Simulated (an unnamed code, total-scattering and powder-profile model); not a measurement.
# Reading a pair distribution function

The sample is crystalline NaN2. G(r) = 4πr[ρ(r) − ρ₀] is calculated in real space: each pair gives a Gaussian of variance (Ui + Uj)(1 − δ₂/r² + Qbroad²r²) and weight bi bj/⟨b⟩², damped by exp(−(Qdamp r)²/2) and cut at Qmax. Settings: X-ray weights (bi = Z), Uiso Na 0.0047, N 0.005 Å², Qmax 25 Å⁻¹, Qdamp 0.03 Å⁻¹, Qbroad 0.017 Å⁻¹, δ₂ 0 Å², r up to 20.0 Å.

r in Å, G in Å⁻²: 1.00 -1.2, 1.20 -1.4, 1.40 -1.7, 1.60 -1.5, 1.80 0.8, 2.00 -2.1, 2.20 -2.6, 2.40 1.4, 2.60 9.1, 2.80 -2.9, 3.00 1.7, 3.20 0.5, 3.40 -3.5, 3.60 -1.0, 3.80 -3.0, 4.00 6.0, 4.20 -2.8, 4.40 -5.3, 4.60 -2.6, 4.80 6.4, 5.00 7.6, 5.20 1.6, 5.40 -2.1, 5.60 -4.8, 5.80 -0.7, 6.00 -3.1, 6.20 -3.3, 6.40 2.3, 6.60 7.9, 6.80 -2.7, 7.00 -6.2, 7.20 9.9, 7.40 2.4, 7.60 -7.1, 7.80 -3.6, 8.00 6.9, 8.20 -1.8, 8.40 -2.0, 8.60 -3.8, 8.80 -4.1, 9.00 10.2, 9.20 -1.6, 9.40 -0.8, 9.60 7.9, 9.80 -2.7, 10.00 -0.6, 10.20 -0.5, 10.40 -5.9, 10.60 -6.0, 10.80 -2.4, 11.00 10.1, 11.20 3.3, 11.40 1.7, 11.60 -2.8, 11.80 4.7, 12.00 -1.2, 12.20 -2.2, 12.40 -7.9, 12.60 -0.7, 12.80 0.3, 13.00 7.0, 13.20 -2.9, 13.40 0.7, 13.60 6.1, 13.80 -4.9, 14.00 1.6, 14.20 -0.4, 14.40 0.0, 14.60 -1.3, 14.80 -0.2, 15.00 -3.2, 15.20 -6.7, 15.40 5.2, 15.60 7.1, 15.80 3.8, 16.00 1.7, 16.20 -5.7, 16.40 -5.2, 16.60 0.3, 16.80 3.4, 17.00 -3.7, 17.20 2.5, 17.40 -3.3, 17.60 -1.3, 17.80 7.0, 18.00 4.1, 18.20 -0.5, 18.40 -4.4, 18.60 -4.7, 18.80 0.4, 19.00 2.9, 19.20 2.5, 19.40 -1.8, 19.60 -3.6, 19.80 -0.8, 20.00 0.0

Q: Which pairs make the first peaks, at what distances and how many?

| maximum (Å) | G (Å⁻²) | heaviest pairs near it |
| --- | --- | --- |
| 1.77 | 0.9 | N–N 1.783 Å, 3 per N on average |
| 2.55 | 10.6 | Na–N 2.552 Å, 12 per Na on average |
| 3.09 | 4.3 | Na–Na 3.089 Å, 6 per Na on average; N–N 3.089 Å, 6 per N on average |
| 3.63 | -0.9 | N–N 3.566 to 3.651 Å, 5 per N on average; Na–Na 3.651 Å, 2 per Na on average |
| 4.02 | 6.1 | Na–N 4.006 Å, 12 per Na on average; N–N 4.063 Å, 6 per N on average |

Weights bi bj/⟨b⟩² an atom pair: Na–Na 1.74, Na–N 1.11, N–N 0.71.

Below the shortest distance G follows −4πρ₀r with ρ₀ = 0.0995 Å⁻³, a slope of -1.250 Å⁻³. The cut at Qmax adds ripples of period 2π/Qmax = 0.25 Å.

The structure:

Space group P6/mmm (no. 191), a = 3.0887 Å, c = 3.6507 Å.

```csv
site,atom,x,y,z
1a,Na,0,0,0
2d,N,2/3,1/3,1/2
```

A made-up structure: cell and coordinates come from a r2SCAN relaxation of a made-up starting structure.

Measured cost: 7.7 s on 4 threads of Arm Neoverse V2, shared host (unnamed code, cell relaxation, r2SCAN, NaN2, 3 atoms, k-mesh 9×9×7, cutoff 500 eV).

[Logs are printed without paths, hosts, clocks, repeated set-up lines and the standing remarks that a program may print on its own settings, such as how far it seeks lower states.]

[A formula made up here can match a known compound.]
